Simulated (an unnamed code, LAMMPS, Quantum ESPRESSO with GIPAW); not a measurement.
# From 11B NMR to local structure in Si4B6Ca2O19

The model is a borosilicate glass of 31 atoms, Si4B6Ca2O19, relaxed by DFT. Its 11B parameters were calculated by GIPAW (PBE, shifts against BF3·OEt2), field gradients by PAW.

Simulated spectrum: 11B fast MAS, 20 T (273.3 MHz), central transition to second order, lines broadened by 1.2 ppm; rigid lattice, with dipolar and J couplings and satellite transitions left out.

δ (ppm), intensity and a bar:
```
     21.2       0.00 
     20.4       0.00 
     19.5       0.00 
     18.7       0.01 
     17.8       0.01 
     17.0       0.02 #
     16.1       0.07 ##
     15.3       0.26 ########
     14.4       0.49 ###############
     13.6       0.83 #########################
     13.1       0.93 ############################
     12.7       0.91 ###########################
     11.9       0.86 ##########################
     11.0       0.94 ############################
     10.5       1.00 ##############################
     10.2       0.97 #############################
      9.3       0.95 ############################
      8.5       0.79 ########################
      7.6       0.51 ###############
      6.8       0.30 #########
      5.9       0.09 ###
      5.1       0.04 #
      4.2       0.01 
      3.4       0.01 
      2.5       0.01 
      1.7       0.01 
      0.8       0.01 
      0.0       0.01 
     -0.9       0.02 #
     -1.8       0.13 ####
     -2.6       0.87 ##########################
     -2.8       0.98 #############################
     -3.5       0.49 ###############
     -4.3       0.05 #
     -5.2       0.01 
     -6.0       0.01 
     -6.9       0.00 
     -7.7       0.00 
     -8.5       0.00
```

Well-separated maxima, weaker and overlapping ones left out (ppm: height): 13.1: 0.93, 10.5: 1.00, -2.8: 0.98.

| line | δ_iso (ppm) | span on the shift scale (ppm) | \|C_Q\| (MHz) | η_Q |
| --- | --- | --- | --- | --- |
| 1 | 15.8 | 51.0 | 2.31 | 0.57 |
| 2 | 14.5 | 8.8 | 2.80 | 0.10 |
| 3 | 13.4 | 46.9 | 2.30 | 0.52 |
| 4 | 11.2 | 8.5 | 2.30 | 0.18 |
| 5 | 10.2 | 6.4 | 2.48 | 0.11 |
| 6 | -2.8 | 14.4 | 0.44 | 0.74 |

Q: Sort the B atoms by their surroundings.

In the model: B[3]: lines 1, 2, 3, 4, 5; B[4]: line 6. The classes stand apart in shift or in quadrupolar coupling.

| atom | surroundings | further | mean bond (Å) | bridge angle (°) | δ_iso (ppm) |
| --- | --- | --- | --- | --- | --- |
| B6 | B[3] | next 2 B | 1.380 | 127 | 15.8 |
| B9 | B[3] | next 1 B, 2 Si | 1.373 | 135 | 14.5 |
| B7 | B[3] | next 1 B, 1 Si | 1.380 | 152 | 13.4 |
| B10 | B[3] | next 2 B, 1 Si | 1.374 | 139 | 11.2 |
| B8 | B[3] | next 1 B, 2 Si | 1.371 | 144 | 10.2 |
| B5 | B[4] | next 1 B, 3 Si | 1.486 | 141 | -2.8 |

Higher coordination shields B: the mean shift drops by 16 ppm for each further neighbour, judged on single atoms in some classes. Planar BO3 has the far larger coupling (P_Q 2.5 against 0.5 MHz), which broadens its line and pulls it towards the narrow BO4 line, the more so the weaker the magnet. A cell this small, quenched at 20 K/ps, samples local units but gives no reliable shares of them. Strain and the lack of motion tend to raise the couplings of tetrahedral and modifier sites above measured ones. The k mesh (2×2×2, shifted) is coarse and was not converged for this cell. The reference line of 11B has a scatter of 0.19 ppm.

Wall times in the study that this comes from, which may hold more runs than are used here (PBE, Ca2Si4B6O19, 31 atoms, k-mesh 2×2×2), on shared hosts:

| program | run | cutoff | hardware | wall time |
| --- | --- | --- | --- | --- |
| unnamed code | SCF and fields at the nuclei | 420 eV | 4 threads of Arm Neoverse V1 | 14 s |

Each time is that of one step. Some steps read the files of earlier runs, which need not all be listed here.

[Logs are printed without paths, hosts, clocks, repeated set-up lines and the standing remarks that a program may print on its own settings, such as how far it seeks lower states.]

[Hosts, paths, dates, database ids (printed as entryN), source tags and the programs' standing remarks are cut or masked in the printed files.]

[Where a shifted k mesh is named, it is that of the shielding runs; field gradients and relaxations by the unnamed code can have run on the unshifted mesh.]

[This study's Quantum ESPRESSO runs used a patched development version (8.0dev).]
